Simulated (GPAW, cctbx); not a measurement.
## CsI: deformation density and structure factors from DFT

Aim: compute the bonding part of the density of CsI, find which reflections carry it, and see how it biases an ordinary refinement.

The structure was built from the caesium chloride structure type, with a starting volume within about 10 % of a database entry's, and then relaxed; it need not be the stable form. All numbers below are calculated.

## 1. Relax the structure

The density hangs on the geometry, so cell and atoms are relaxed first, with the symmetry held. The cutoff is set higher than for the density because stress converges slowly with plane waves.

Settings: GPAW 26.7.0, PBE, 570 eV, 3×3×3 k-points, Fermi–Dirac width 0.05 eV, BFGS to 0.03 eV/Å.

```text
cell
1.0
     4.655844682    0.000000000    0.000000000
     0.000000000    4.655844682    0.000000000
     0.000000000    0.000000000    4.655844682
Cs I
1 1
Direct
0.000000000 0.000000000 0.000000000
0.500000000 0.500000000 0.500000000
```

```console
$ OMP_NUM_THREADS=1 mpirun -n 4 gpaw python run.py > gpaw.log
```

```text
BFGS:    0       -5.393917        0.054803
BFGS:    1       -5.394041        0.049729
BFGS:    2       -5.394806        0.013784
cell  4.6756 4.6756 4.6756  90.00 90.00 90.00
volume 102.213 A^3, largest force 0.000 eV/A, largest stress 0.04 GPa
```

After 2 steps the volume has changed by +1.3 % and the energy by -0.001 eV; the largest stress left is 0.04 GPa. It took 6.6 s on 4 cores of Arm Neoverse V2 (shared host), peak memory 0.77 GiB.

Relaxed structure: Pm-3m (no. 221), a = 4.6756 Å, b = 4.6756 Å, c = 4.6756 Å, α = 90.00°, β = 90.00°, γ = 90.00°.

```
atom  mult.    x    y    z
 Cs1      1    0    0    0
  I1      1  1/2  1/2  1/2
```

## 2. The all-electron density

X-rays see the whole electron density, so the PAW density is rebuilt with its core regions. Subtracting spherical free atoms from the same code cancels the cores and leaves the deformation density Δρ, the part due to bonding.

Settings: PBE, 450 eV, 4×4×4 k-points, Fermi–Dirac width 0.05 eV; primitive cell of 2 atoms.

```console
$ OMP_NUM_THREADS=1 mpirun -n 4 gpaw python run.py > gpaw.log
```

```text
|iter:   1|       0s |   -5.669476 | -1.10 |       |
|iter:   2|       0s |   -5.624634 | -2.93 | -1.26 |
|iter:   3|       0s |   -5.407650 | -1.79 | -1.29 |
...
|iter:   6|       0s |   -5.407482c| -5.25 | -2.86 |
|iter:   7|       1s |   -5.407492c| -6.39 | -3.44 |
|iter:   8|       1s |   -5.407492c| -7.77c| -4.35c|
```

```text
grid (48, 48, 48)  electrons 108.000  moved by bonding 0.327 e
deformation density beyond 0.5 A of the nuclei: max 0.021, min -0.013 e/A^3
atom        x       y       z   Voronoi charge  moment
Cs1    0.0000  0.0000  0.0000      0.269       0.00
I 2    0.5000  0.5000  0.5000     -0.269       0.00
mean inner potential of superposed free atoms 12.406 V
total magnetic moment 0.000 muB
```

Deformation density in a plane through the shortest contact of the Cs atom at the origin, in 0.01 e/Å³ (clipped at ±99); x from -1.6 to 5.6 Å, y from 2.4 down to -2.4 Å:

```text
 -1  -1  -1   0   1   2   2   1   1   0   0   0   0   0   0  -1
 -1  -1  -1  -1   0   1   1   0   0   0   0   0   0   0   0  -1
 -1  -1  -1  -1   0   0   0   0   0   0   0   1   1   1   0   0
 -1  -1   0   0   0   0  -1  -1   0   1   1   2   2   2   1   0
 -1   0   0   0   0   0  -1  -1   0   1   2   0   0   2   2   1
  0   0   0   .  -1   0   0   0   1   2   1  -1   .   0   2   1
  0   0  -1   .   .   0   0   0   1   2   0   .   .  -1   2   1
  0   0   0   .  -1   0   0   0   1   2   1  -1   .   0   2   1
 -1   0   0   0   0   0  -1  -1   0   1   2   1   0   1   2   1
 -1  -1   0   0   0  -1  -1  -1   0   1   2   2   2   1   1   0
  0   0   0   0  -1  -1  -1  -1  -1   0   1   1   1   1   0   0
  0   1   0   0  -1  -1  -1  -1  -1   0   0   0   0   0   0   0
  1   2   1   0   0  -1  -1  -1  -1   0   0   0  -1   0   0   0
```

Atoms in or within 0.15 Å of the plane: Cs (0.0, 0.0), I (4.0, 0.0) Å. Dots mark points within about 0.45 Å of a nucleus; large values next to them are atomic features.

I gains most (-0.27 e) and Cs loses most (+0.27 e), as electronegativity suggests. Such charges fall far short of formal ones, since overlapping free atoms already put density on their neighbours. Along the shortest contact from the Cs atom at the map's origin, Cs–I at 4.05 Å, Δρ is 0.00 e/Å³ at the midpoint and highest, +0.02, 2.79 Å from Cs (points within 0.5 Å of a nucleus left out): little piles up between the atoms, as in an ionic contact (the run has a band gap). Point values carry grid noise of about 0.01 e/Å³. The run needed 8 iterations, 4.5 s.

## 3. From the density to structure factors

The Fourier components of Δρ, added to those of the free atoms, give the static X-ray structure factors; the Mott–Bethe relation turns them into the Fourier components V of the potential that fast electrons feel.

```text
static structure factors of the conventional cell: F in electrons, V (Mott-Bethe) in volts
   h  k  l      d  |F| table  |F| free   |F| DFT   change   |V| free  |V| DFT  change %
   0  1  0  4.6756     1.471     1.497     1.281   -0.216     0.494    0.705     42.8
   0  1  1  3.3061    92.832    92.869    92.958    0.090     7.417    7.373     -0.6
   1  1  1  2.6995     1.585     1.573     1.640    0.067     0.140    0.118    -15.7
   0  2  0  2.3378    84.437    84.494    84.406   -0.088     5.761    5.782      0.4
   0  2  1  2.0910     1.417     1.425     1.484    0.059     0.113    0.101    -10.2
   1  2  1  1.9088    78.661    78.717    78.665   -0.052     4.784    4.793      0.2
   0  2  2  1.6531    74.320    74.348    74.320   -0.028     4.124    4.127      0.1
   1  2  2  1.5585     1.185     1.205     1.202   -0.003     0.087    0.087      0.4
   0  3  0  1.5585     1.185     1.205     1.221    0.016     0.087    0.085     -2.0
   0  3  1  1.4786    70.833    70.829    70.808   -0.020     3.644    3.646      0.1
   1  3  1  1.4097     1.157     1.172     1.169   -0.003     0.074    0.074      0.4
   2  2  2  1.3497    67.892    67.866    67.861   -0.005     3.279    3.279      0.0
   0  3  2  1.2968     1.162     1.169     1.160   -0.009     0.063    0.063      1.1
   1  3  2  1.2496    65.328    65.295    65.298    0.003     2.990    2.990     -0.0
```

The largest X-ray change is -0.22 e on 010, 14.4 % of |F|. For electrons V goes as (Z − F)/g², so a change of F counts against Z − F, which is small at low angle and wherever the atoms' terms cancel: |V| of 010 moves by +42.8 % (0.49 to 0.70 V) against -14.4 % in |F|. The tabulated Hartree–Fock atoms differ from the free DFT atoms by up to 0.06 e, so the choice of reference atom matters too.

## 4. Which functional?

The same geometry is run with other functionals, to see whether the bonding signal is larger than the spread between approximations. Free atoms are LDA for LDA and PBE otherwise, meta-GGAs and hybrids keep PBE cores; hybrids take a coarser mesh, so PBE is repeated on it.

| run | ΔF 010 (e) | ΔF 011 (e) | ΔF 020 (e) | q(I) (e) | moved (e) | time |
| --- | --- | --- | --- | --- | --- | --- |
| PBE | -0.216 | +0.090 | -0.088 | -0.269 | 0.327 | 4.5 s |
| LDA | -0.201 | +0.068 | -0.090 | -0.252 | 0.297 | 3.7 s |
| RPBE | -0.228 | +0.114 | -0.088 | -0.287 | 0.389 | 4 s |
| r2SCAN | -0.233 | +0.078 | -0.109 | -0.289 | 0.367 | 13 s |
| HSE06 3×3×3 | -0.229 | +0.079 | -0.113 | -0.286 | 0.366 | 90 s |
| PBE 3×3×3 | -0.218 | +0.092 | -0.090 | -0.270 | 0.331 | 3.9 s |
| PBE 300 eV | -0.216 | +0.090 | -0.089 | -0.269 | 0.325 | 3.9 s |
| PBE 650 eV | -0.216 | +0.090 | -0.089 | -0.269 | 0.328 | 5 s |
| PBE 2×2×2 | -0.236 | +0.111 | -0.102 | -0.285 | 0.361 | 3.9 s |
| PBE 150 eV (unsound) | -0.215 | +0.088 | -0.088 | -0.268 | 0.342 | 3.5 s |

At the base's settings ΔF(010) spans -0.233 to -0.201 e, a spread of 15 % of the PBE value; over the three listed reflections the spread is at most 51 %, so the sign holds and the size hangs on the functional. Like for like on the coarse mesh, ΔF(010) goes from -0.218 e (PBE) to -0.229 e (HSE06), at 23 times the time; the mesh alone moves PBE by -0.002 e. The run marked unsound (cutoff far too low) misses ΔF(010) by 0.001 e. The hybrid runs use crystal symmetry and a single coarse mesh, with no separate check of either. Times are from shared hosts.

## 5. Refining ordinary atoms against data with bonding

Routine crystallography fits spherical atoms. To see the bias, intensities are simulated from tabulated atoms plus the DFT change ΔF, so that bonding alone can misfit (6666 reflections of the full sphere, merged to the counts below, to 0.4 Å, 0.5 % proportional noise plus counting noise, assumed isotropic U as listed, Δρ smeared by the mean U) and refined with cctbx over different ranges.

```
                    range  data      R1  GooF  U Cs1 (true 0.0062)  U I1 (true 0.0063)  largest shift (Å)  Δρ max, min (e/Å³)
                 all data   212  0.0025  1.00               0.0062              0.0063             0.0000         0.15, -0.17
 low resolution, d > 0.84    33  0.0020  1.24               0.0061              0.0062             0.0000         0.06, -0.05
     high order, d < 0.75   168  0.0030  0.95               0.0062              0.0063             0.0000         0.14, -0.14
occupancies free, d > 0.7    51  0.0018  1.11               0.0062              0.0062             0.0000         0.04, -0.06
```

With all data GooF is 1.00, so at this noise the bonding hardly shows; the top residual peak lies 1.98 Å from Cs and 2.70 Å from Cs. No U is off by more than 3 s.u. at low resolution. Symmetry fixes every coordinate, so the shifts are zero by construction. With Cs1 held at 1 and the scale free, the other occupancies refine to I1 0.999(0.001), within three s.u. of full.

## 6. Answer

Bonding moves 0.33 e in the primitive cell of CsI and changes the structure factors of the conventional cell in the table above by at most 0.22 e (010, 14.4 %), and among reflections above 2 % of the strongest by up to 0.1 % (020). The shortest bond, Cs–I, has Δρ = 0.00 e/Å³ at its midpoint, which with the charge transfer marks a mainly ionic contact. At the base's settings ΔF(010) spans -0.233 to -0.201 e, a spread of 15 % of the PBE value; over the three listed reflections the spread is at most 51 %, so the sign holds and the size hangs on the functional. With all data GooF is 1.00, so at this noise the bonding hardly shows. Limits: static density, frozen cores, no spin–orbit coupling.

[Outputs are excerpts: Python notices, other lines and further rows are left out; steps that failed or that the build refused (PBEsol, TPSS) are not shown.]

[Logs are printed without paths, hosts, clocks, repeated set-up lines and the standing remarks that a program may print on its own settings, such as how far it seeks lower states.]
